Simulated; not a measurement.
## 1T-HfS2 of n layers: modes against thickness

Aim: how do the zone-centre modes of 1T-HfS2 of n layers change with n?

Calculated with an electronic-structure code; DFT PBE+D3(BJ), scalar-relativistic, plane waves, PAW; PAW set soft_1.

This is a report of a sequence of runs, with most program output left out.

## Step 1: Starting point

The cell holds 3 atoms: 1 Hf and 2 S. Its edges and angles: a = 3.630 Å, b = 3.630 Å, c = 29.600 Å, α = 90.0°, β = 90.0°, γ = 120.0°. Vacuum lies along c. The height across the vacuum is the one that the program set for its solve, not the one typed.

## Step 2: First relaxation: n = 1

The cell for n = 1 and its atoms are relaxed. The program lengthens the typed cell of 18.9 Å along the normal to 29.6 Å, as its cut-off of the electrostatics needs, and moves no atom.

The input, input.yaml:

```yaml
crystal:
  lattice:
    - [3.63, 0.0, 0.0]
    - [-1.815, 3.14367, 0.0]
    - [0.0, 0.0, 18.9]
  atoms:
    - { symbol: Hf, position: [0.0, 0.0, 0.5] }
    - { symbol: S, position: [0.333333, 0.666667, 0.57672] }
    - { symbol: S, position: [0.666667, 0.333333, 0.42328] }
  periodic: [true, true, false]
kpoints:
  mp_grid: { grid: [9, 9, 1] }
hamiltonian:
  xc: pbe
  dispersion: d3bj
  pseudopotentials: { kind: paw, paw: { folder: soft_1 } }
scf:
  occupations: { method: gaussian, width: 0.02 }
output:
  forces: true
  stress: true
  eigenvalues: true
relax:
  adjacent_minimum: "off"
  f_tol: 0.004
  max_steps: 80
  cell: { stress_2d_tol: 0.01 }
```

Command:

```bash
> dft run input.yaml --threads 8 --pin off --max-ram 20480MiB --backend cpu --events-out ev --progress --plain --runs-dir out
```

The job ended after 6.1 s (8 threads of Arm Neoverse V1, shared host; peak memory 0.8 GiB).

The steps of the relaxation:

| step | energy less that of the first step (eV) | largest force component (eV/Å) | volume (Å³) |
| --- | --- | --- | --- |
| 1 | 0.0000 | 0.0021 | 337.78 |
| 2 | -0.0008 | 0.0279 | 335.43 |
| 3 | -0.0006 | 0.0551 | 335.22 |
| 4 | -0.0008 | 0.0001 | 335.60 |
| 5* | -0.0007 | 0.0001 | 335.60 |

Relaxation steps marked * repeat the geometry before them on a plane-wave basis chosen anew for their cell, so energy and pressure can jump there. Relaxation step 3 was tried and not accepted.

Forces are held to the 12 operations that the run works with; a distortion that breaks them can't arise in this run.

| cell as run | before | after | change |
| --- | --- | --- | --- |
| a (Å) | 3.630 | 3.618 | -0.3 % |
| b (Å) | 3.630 | 3.618 | -0.3 % |

The relaxed structure:

```xyz
3
Lattice="3.6183 0.0000 0.0000 -1.8091 3.1335 0.0000 0.0000 0.0000 29.6000" Properties=species:S:1:pos:R:3
Hf    0.0000    0.0000    9.4500
S     0.0000    2.0890   10.9055
S     1.8091    1.0445    7.9945
```

Numbers from this step:

```yaml
gap_on_the_k_mesh: 1.230 eV
```

The relaxation ends with a first cell vector of 3.618 Å.

## Step 3: A member of the series: n = 1

The relaxation for n = 1 is finished with tight tolerances.

input.yaml, the sections that differ from step 2:

```yaml
crystal:
  lattice:
    - [3.6182687163, 0.0, 0.0]
    - [-1.8091343582, 3.133512626, 0.0]
    - [0.0, 0.0, 29.600032]
  atoms:
    - { symbol: Hf, position: [0.0, 0.0, 0.3192564116] }
    - { symbol: S, position: [0.3333333333, 0.6666666667, 0.3684270214] }
    - { symbol: S, position: [0.6666666667, 0.3333333333, 0.2700858018] }
  periodic: [true, true, false]
scf:
  occupations: { method: fixed }
relax:
  adjacent_minimum: "off"
  f_tol: 0.001
  max_steps: 60
  cell: { stress_2d_tol: 0.002 }
# kpoints, hamiltonian, output: as in step 2
```

It took 3.1 s on 8 threads; peak memory 0.79 GiB; 21 s of CPU time.

Little changed from the start: no atom moved by 0.005 Å and no cell edge by 0.1 %.

The largest force component left is 0.059 meV/Å.

## Step 4: Zone-centre modes of the member: n = 1

The force constants come from the linear response of the density to a displacement.

The zone-centre modes follow for n = 1.

Changes to input.yaml since step 3:

```diff
@@ -19,9 +19,4 @@
 output:
-  forces: true
-  stress: true
   eigenvalues: true
-relax:
-  adjacent_minimum: "off"
-  f_tol: 0.001
-  max_steps: 60
-  cell: { stress_2d_tol: 0.002 }
+phonons:
+  method: dfpt
```

Run time: 23 s. Hardware: 8 threads; peak memory 1.3 GiB.

Numbers from this step:

* sum-rule residual before enforcement: 8.00e-5 eV/Å²
* point group: -3m
* highest mode at the zone centre of this cell (no LO-TO term): 320.6 cm⁻¹
* lowest mode at the zone centre of this cell, translations apart: 146.3 cm⁻¹

Without the LO-TO term. Patterns of degenerate modes are one choice out of their space. The modes at Γ (shares of kinetic energy by element, %):

| mode | frequency (cm⁻¹) | symmetry | Hf % | S % |
| --- | --- | --- | --- | --- |
| 1 | 0.0 | acoustic | 74 | 26 |
| 2 | 0.0 | acoustic | 74 | 26 |
| 3 | 0.0 | acoustic | 74 | 26 |
| 4 | 146.3 | Eu | 26 | 74 |
| 5 | 146.3 | Eu | 26 | 74 |
| 6 | 252.9 | Eg | 0 | 100 |
| 7 | 252.9 | Eg | 0 | 100 |
| 8 | 320.2 | A2u | 26 | 74 |
| 9 | 320.6 | A1g | 0 | 100 |

Displacements in mode 5 (146.3 cm⁻¹), the largest set to 1:
```
Hf1 -0.36 -0.25  0.00
S2   1.00  0.68  0.00
S3   1.00  0.68  0.00
```

Displacements in mode 6 (252.9 cm⁻¹), the largest set to 1:
```
Hf1  0.00  0.00  0.00
S2   1.00  0.00  0.00
S3  -1.00  0.00  0.00
```

With the three translations set apart, the lowest mode of the cell is real, 146 cm⁻¹, and the highest lies at 320.6 cm⁻¹.

## Step 5: First relaxation: n = 3

The cell for n = 3 and its atoms are relaxed. The program lengthens the typed cell of 30.6 Å along the normal to 53.0 Å, as its cut-off of the electrostatics needs, and moves no atom.

System of this step: HfS2. The cell holds 9 atoms: 3 Hf and 6 S. Cell: a = 3.630 Å, b = 3.630 Å, c = 53.000 Å, α = 90.0°, β = 90.0°, γ = 120.0°. Vacuum lies along c.

The input, input.yaml:

```yaml
crystal:
  lattice:
    - [3.63, 0.0, 0.0]
    - [-1.815, 3.14367, 0.0]
    - [0.0, 0.0, 30.6]
  atoms:
    - { symbol: Hf, position: [0.0, 0.0, 0.308824] }
    - { symbol: S, position: [0.333333, 0.666667, 0.356209] }
    - { symbol: S, position: [0.666667, 0.333333, 0.261438] }
    - { symbol: Hf, position: [0.0, 0.0, 0.5] }
    - { symbol: S, position: [0.333333, 0.666667, 0.547386] }
    - { symbol: S, position: [0.666667, 0.333333, 0.452614] }
    - { symbol: Hf, position: [0.0, 0.0, 0.691176] }
    - { symbol: S, position: [0.333333, 0.666667, 0.738562] }
    - { symbol: S, position: [0.666667, 0.333333, 0.643791] }
  periodic: [true, true, false]
kpoints:
  mp_grid: { grid: [9, 9, 1] }
hamiltonian:
  xc: pbe
  dispersion: d3bj
  pseudopotentials: { kind: paw, paw: { folder: soft_1 } }
scf:
  occupations: { method: gaussian, width: 0.02 }
output:
  forces: true
  stress: true
  eigenvalues: true
relax:
  adjacent_minimum: "off"
  f_tol: 0.004
  max_steps: 80
  cell: { stress_2d_tol: 0.01 }
```

It took 34 s on 8 threads; peak memory 2.1 GiB.

The steps of the relaxation:

| step | energy less that of the first step (eV) | largest force component (eV/Å) | volume (Å³) |
| --- | --- | --- | --- |
| 1 | 0.0000 | 0.0360 | 604.81 |
| 2 | -0.0017 | 0.1134 | 593.10 |
| 3 | -0.0086 | 0.0728 | 597.33 |
| 4 | -0.0097 | 0.0067 | 598.22 |
| 5 | -0.0097 | 0.0010 | 598.26 |
| 6* | -0.0093 | 0.0011 | 598.26 |

Relaxation steps marked * repeat the geometry before them on a plane-wave basis chosen anew for their cell, so energy and pressure can jump there.

The run keeps the 12 symmetry operations that it works with, so distortions that break them were not tested.

| cell as run | before | after | change |
| --- | --- | --- | --- |
| a (Å) | 3.630 | 3.610 | -0.5 % |
| b (Å) | 3.630 | 3.610 | -0.5 % |

The atoms that moved most (Å, along periodic axes as changes of fractional coordinates times the final cell, across vacuum about the mean position):

| atom | dx | dy | dz | length |
| --- | --- | --- | --- | --- |
| S2 | 0.000 | 0.000 | 0.077 | 0.077 |
| S9 | 0.000 | 0.000 | -0.077 | 0.077 |
| Hf7 | 0.000 | 0.000 | -0.072 | 0.072 |
| Hf1 | 0.000 | 0.000 | 0.072 | 0.072 |
| S8 | 0.000 | 0.000 | -0.063 | 0.063 |
| S3 | 0.000 | 0.000 | 0.063 | 0.063 |

Numbers from this step:

```yaml
gap_on_the_k_mesh: 1.115 eV
```

The relaxation ends with a first cell vector of 3.610 Å.

## Step 6: A member of the series: n = 3

The relaxation for n = 3 is finished with tight tolerances.

The input, input.yaml:

```yaml
crystal:
  lattice:
    - [3.6102964669, 0.0, 0.0]
    - [-1.8051482335, 3.1266084556, 0.0]
    - [0.0, 0.0, 52.9999888]
  atoms:
    - { symbol: Hf, position: [0.0, 0.0, 0.1796536863] }
    - { symbol: S, position: [0.3333333333, 0.6666666667, 0.2071116919] }
    - { symbol: S, position: [0.6666666667, 0.3333333333, 0.1521350025] }
    - { symbol: Hf, position: [0.0, 0.0, 0.2886793063] }
    - { symbol: S, position: [0.3333333333, 0.6666666667, 0.3161255014] }
    - { symbol: S, position: [0.6666666667, 0.3333333333, 0.2612331112] }
    - { symbol: Hf, position: [0.0, 0.0, 0.3977049263] }
    - { symbol: S, position: [0.3333333333, 0.6666666667, 0.4252236101] }
    - { symbol: S, position: [0.6666666667, 0.3333333333, 0.3702469206] }
  periodic: [true, true, false]
kpoints:
  mp_grid: { grid: [9, 9, 1] }
hamiltonian:
  xc: pbe
  dispersion: d3bj
  pseudopotentials: { kind: paw, paw: { folder: soft_1 } }
scf:
  occupations: { method: fixed }
output:
  forces: true
  stress: true
  eigenvalues: true
relax:
  adjacent_minimum: "off"
  f_tol: 0.001
  max_steps: 60
  cell: { stress_2d_tol: 0.002 }
```

Run time: 23 s. Hardware: 8 threads; peak memory 2.1 GiB; 3 min of CPU time.

Little changed from the start: no atom moved by 0.005 Å and no cell edge by 0.1 %.

This step gave:

* gap on the k-mesh: 1.114 eV

The largest force component left is 0.13 meV/Å.

## Step 7: Modes of this member: n = 3

The zone-centre modes follow for n = 3.

The input, input.yaml:

```yaml
crystal:
  lattice:
    - [3.6102913678, 0.0, 0.0]
    - [-1.8051456839, 3.1266040396, 0.0]
    - [0.0, 0.0, 52.9999888]
  atoms:
    - { symbol: Hf, position: [0.0, 0.0, 0.1796427189] }
    - { symbol: S, position: [0.3333333333, 0.6666666667, 0.2071015468] }
    - { symbol: S, position: [0.6666666667, 0.3333333333, 0.1521220646] }
    - { symbol: Hf, position: [0.0, 0.0, 0.2886793063] }
    - { symbol: S, position: [0.3333333333, 0.6666666667, 0.3161260335] }
    - { symbol: S, position: [0.6666666667, 0.3333333333, 0.261232579] }
    - { symbol: Hf, position: [0.0, 0.0, 0.3977158937] }
    - { symbol: S, position: [0.3333333333, 0.6666666667, 0.4252365479] }
    - { symbol: S, position: [0.6666666667, 0.3333333333, 0.3702570658] }
  periodic: [true, true, false]
kpoints:
  mp_grid: { grid: [9, 9, 1] }
hamiltonian:
  xc: pbe
  dispersion: d3bj
  pseudopotentials: { kind: paw, paw: { folder: soft_1 } }
scf:
  occupations: { method: fixed }
output:
  eigenvalues: true
phonons:
  method: dfpt
```

It took 8.5 min on 8 threads; peak memory 4.3 GiB.

Numbers from this step:

* sum-rule residual before enforcement: 1.23e-4 eV/Å²
* highest mode at the zone centre of this cell (no LO-TO term): 329.3 cm⁻¹
* lowest mode at the zone centre of this cell, translations apart: 12.53 cm⁻¹

Without the LO-TO term. Patterns of degenerate modes are one choice out of their space. Modes at Γ, with each element's share of the kinetic energy:

| mode | frequency (cm⁻¹) | symmetry | Hf % | S % |
| --- | --- | --- | --- | --- |
| 1 | 0.0 | acoustic | 74 | 26 |
| 2 | 0.0 | acoustic | 74 | 26 |
| 3 | 0.0 | acoustic | 74 | 26 |
| 4 | 12.5 | Eg | 74 | 26 |
| 5 | 12.5 | Eg | 74 | 26 |
| 6 | 21.5 | Eu | 76 | 24 |
| 7 | 21.5 | Eu | 76 | 24 |
| 8 | 24.0 | A1g | 74 | 26 |
| 9 | 42.2 | A2u | 75 | 25 |
| 10 | 148.8 | Eu | 26 | 74 |
| 11 | 148.8 | Eu | 26 | 74 |
| 12 | 149.8 | Eg | 26 | 74 |
| 13 | 149.8 | Eg | 26 | 74 |
| 14 | 153.9 | Eu | 24 | 76 |
| 15 | 153.9 | Eu | 24 | 76 |
| 16 | 253.9 | Eg | 0 | 100 |
| 17 | 253.9 | Eg | 0 | 100 |
| 18 | 254.4 | Eu | 0 | 100 |
| 19 | 254.4 | Eu | 0 | 100 |
| 20 | 256.2 | Eg | 0 | 100 |
| 21 | 256.2 | Eg | 0 | 100 |
| 22 | 320.9 | A1g | 2 | 98 |
| 23 | 321.3 | A2u | 19 | 81 |
| 24 | 321.7 | A2u | 16 | 84 |
| 25 | 321.8 | A1g | 20 | 80 |
| 26 | 327.8 | A2u | 16 | 84 |
| 27 | 329.3 | A1g | 4 | 96 |

Displacements in mode 5 (12.5 cm⁻¹), the largest set to 1:
```
Hf1 -1.00  0.08  0.00
S2  -0.97  0.08  0.00
S3  -0.98  0.08  0.00
Hf4  0.00  0.00  0.00
S5   0.01  0.00  0.00
S6  -0.01  0.00  0.00
Hf7  1.00 -0.08  0.00
S8   0.98 -0.08  0.00
S9   0.97 -0.08  0.00
```

Displacements in mode 11 (148.8 cm⁻¹), the largest set to 1:
```
Hf1 -0.35 -0.01  0.00
S2   0.97  0.02  0.00
S3   1.00  0.02  0.00
Hf4 -0.25 -0.01  0.00
S5   0.68  0.02  0.00
S6   0.68  0.02  0.00
Hf7 -0.35 -0.01  0.00
S8   1.00  0.02  0.00
S9   0.97  0.02  0.00
```

With the three translations set apart, the lowest mode of the cell is real, 12.5 cm⁻¹, and the highest lies at 329.3 cm⁻¹.

## Step 8: The series together

The members are set side by side, also those not shown above.

Levels are modes at the zone centre of the cell, translations apart; they are counted by rank, so a column need not follow one mode. Cells along the series:

| n | atoms in the cell | space group | first cell vector (Å) | lowest level (cm⁻¹) | second level from below (cm⁻¹) | third level from below (cm⁻¹) | highest level (cm⁻¹) | gap on mesh (eV) |
| --- | --- | --- | --- | --- | --- | --- | --- | --- |
| 1 | 3 | P-3m1 | 3.618 | 146.3 | 252.9 | 320.2 | 320.6 | 1.23 |
| 2 | 6 | P-3m1 | 3.612 | 17.41 | 33.81 | 148.2 | 328.1 | 1.15 |
| 3 | 9 | P-3m1 | 3.61 | 12.53 | 21.47 | 24.04 | 329.3 | 1.114 |

## Step 9: What came out

* members: 3
* highest level, n = 1: 320.6 cm⁻¹
* highest level, n = 3: 329.3 cm⁻¹

**Reading.** From n = 1 to 3 the lowest level goes from 146.3 to 12.5 cm⁻¹ and the highest from 320.6 to 329.3 cm⁻¹. These are levels by rank and need not be the same mode: a single layer has no interlayer modes, which come lowest from two layers on. These are harmonic frequencies at zero temperature: anharmonic shifts, linewidths and thermal expansion are left out. Spin-orbit coupling is left out, which can matter for the heavy elements here. In the phonons the program holds the C6 weights of the dispersion term fixed, leaving out their change with coordination. In a sheet the LO-TO splitting vanishes at the zone centre, so no such term is missing here.

[Logs are printed without paths, hosts, clocks, repeated set-up lines and the standing remarks that a program may print on its own settings, such as how far it seeks lower states.]

[Hosts, paths, dates, database ids (printed as entryN), source tags and the programs' standing remarks are cut or masked in the printed files.]
